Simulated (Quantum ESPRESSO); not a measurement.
Entries from a set of simulations; values are calculated unless marked as measured.

```cif
data_be3al
_symmetry_space_group_name_H-M 'Pm-3m'
_symmetry_Int_Tables_number 221
_cell_length_a 3.4689
_cell_length_b 3.4689
_cell_length_c 3.4689
_cell_angle_alpha 90.000
_cell_angle_beta 90.000
_cell_angle_gamma 90.000
_cell_volume 41.74
loop_
_atom_site_label
_atom_site_type_symbol
_atom_site_symmetry_multiplicity
_atom_site_Wyckoff_symbol
_atom_site_fract_x
_atom_site_fract_y
_atom_site_fract_z
_atom_site_occupancy
Al1 Al 1 a 0.00000 0.00000 0.00000 1
Be1 Be 3 c 0.00000 0.50000 0.50000 1
_calc_subject 'Be3Al (Pm-3m): zone-centre phonons'
_calc_method 'DFT PBEsol, scalar-relativistic, plane waves, GBRV ultrasoft pseudopotentials'
_calc_program 'Quantum ESPRESSO 7.5'
_calc_settings_of_one_run 'cutoff 45 Ry, 12×12×12 k-mesh, Marzari-Vanderbilt occupations, smearing width 0.02 Ry, response threshold 1.00e-18, q point (0, 0, 0)'
_calc_notes 'The structure was built from a prototype and need not be the compound’s stable phase. These are harmonic frequencies at zero temperature: anharmonic shifts and linewidths and thermal expansion are left out. In a metal the frequencies hang on the k mesh and the smearing, most of all near Kohn anomalies. The runs are without spin polarisation, although the cell has an odd electron count or an open d or f shell, so a magnetic state was not tested.'
_calc_space_group_after_relaxation 'Pm-3m'
_calc_volume_per_atom '10.4 Å³'
_calc_highest_optical_zone_centre_mode_no_lo_to_term '455.5 cm⁻¹'
_calc_lowest_optical_zone_centre_mode '252.1 cm⁻¹'
_calc_imaginary_optical_modes_at_the_zone_centre_no_q_mesh_in_this_session 'none'
```

Wall times in the study that this comes from, which may hold more runs than are used here (PBEsol, Be3Al, 4 atoms), on shared hosts:

| program | run | k-mesh | cutoff | hardware | runs | wall time |
| --- | --- | --- | --- | --- | --- | --- |
| Quantum ESPRESSO's pw.x | SCF | 6×6×6 | 45 Ry | 4 MPI ranks of Arm Neoverse V1 | 1 | 2.1 s |
| Quantum ESPRESSO's pw.x | cell relaxation | 12×12×12 | 54 Ry | 4 MPI ranks of Arm Neoverse V1 | 1 | 33 s |
| Quantum ESPRESSO's pw.x | SCF | 12×12×12 | 45 Ry | 4 MPI ranks of Arm Neoverse V1 | 3 | 6.7 to 58 s each |
| Quantum ESPRESSO's ph.x | phonons by linear response | 12×12×12 | 45 Ry | 4 MPI ranks of Arm Neoverse V1 | 1 | 3.5 min |
| Quantum ESPRESSO's dynmat.x | zone-centre modes, IR and Raman | 12×12×12 | 45 Ry | 1 thread of Arm Neoverse V1 | 1 | 0.45 s |
| Quantum ESPRESSO's dynmat.x | zone-centre modes, IR and Raman (altered settings) | 12×12×12 | 45 Ry | 1 thread of Arm Neoverse V1 | 1 | 0.46 s |

Each time is that of one step. Some steps read the files of earlier runs, which need not all be listed here.

[Host names and launcher messages were left out of these logs when they were recorded.]

[Logs are printed without paths, hosts, clocks, repeated set-up lines and the standing remarks that a program may print on its own settings, such as how far it seeks lower states.]

[Hosts, paths, dates, database ids (printed as entryN), source tags and the programs' standing remarks are cut or masked in the printed files.]
